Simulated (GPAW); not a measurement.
# VI3 monolayer: dipole along the normal against field, fitted and tested on a withheld row

System: VI3 monolayer, 6 I and 2 V in the cell. Cell as run: a = 7.134, b = 7.134, c = 19.184 Å, angles 90.0, 90.0, 120.0°, 8 atoms. From the study “VI3 monolayer in an electric field”.

Method: GPAW, PAW setups; layer in a repeated cell with vacuum, relaxation of atoms and in-plane cell; induced dipole against applied field (GPAW 26.7.0). Settings shared by all rows: cutoff 400 eV. One magnetic start was tried; another order may lie lower. The layer's cell and atoms come from the relaxation; spin-orbit coupling and temperature are left out.

The table, with one value held back:

| field (V/Å) | dipole along the normal (e·Å) |
| --- | --- |
| -0.2 | ? |
| -0.1 | -0.1309 |
| -0.05 | -0.0654 |
| 0 | 0.0015 |
| 0.05 | 0.0654 |
| 0.1 | 0.1308 |
| 0.2 | 0.2617 |
| 0.3 | 0.3927 |

Fit the rows given and predict the dipole along the normal at field = -0.2 V/Å.

**Law.** In a weak field the induced dipole is proportional to the field, so the points should lie on a straight line whose intercept is the permanent dipole. In symbols, p = c0 + c1 F, with dipole along the normal in e·Å.

**Fit.** Least squares on 7 rows: the means are 0.0714286 for F and 0.0936857 for the value; the sums about the means are Sxx = 0.119286 and Sxy = 0.156017. So c1 = Sxy/Sxx = 1.30793 and c0 = 0.0936857 − c1 × 0.0714286 = 2.6228e-4.

| field (V/Å) | computed | fit | computed − fit |
| --- | --- | --- | --- |
| -0.1 | -0.1309 | -0.13053 | -0.00037 |
| -0.05 | -0.0654 | -0.06513 | -0.00027 |
| 0 | 0.0015 | 0.00026 | 0.00124 |
| 0.05 | 0.0654 | 0.06566 | -0.00026 |
| 0.1 | 0.1308 | 0.13106 | -0.00026 |
| 0.2 | 0.2617 | 0.26185 | -0.00015 |
| 0.3 | 0.3927 | 0.39264 | 0.00006 |

The slope, 1.31 e Å²/V, is the response of the cell; times 14.40 eV Å it is a polarisability volume α of 18.8 Å³. Over the cell's area of 44.08 Å², 4πα/A = 5.37 Å, which in a slab model is d (1 − 1/ε).

**Prediction.** At field = -0.2 V/Å the law predicts -0.26132 e·Å. The computed value is -0.2618 e·Å, 0.00048 below the prediction (0.2 % of it). The row lies beyond the fitted rows, so this is an extrapolation. The miss is about equal to the rms residual of the fit, 0.00052.

Wall times in the study that this comes from, which may hold more runs than are used here (GPAW, whole script, PBE, spin-polarised, VI3, 8 atoms, k-mesh 6×6, cutoff 400 eV): 8 runs, 6.5 to 22 min each, on 1 thread of Arm Neoverse V2, shared host.

[Hosts, paths, dates, database ids (printed as entryN), source tags and the programs' standing remarks are cut or masked in the printed files.]
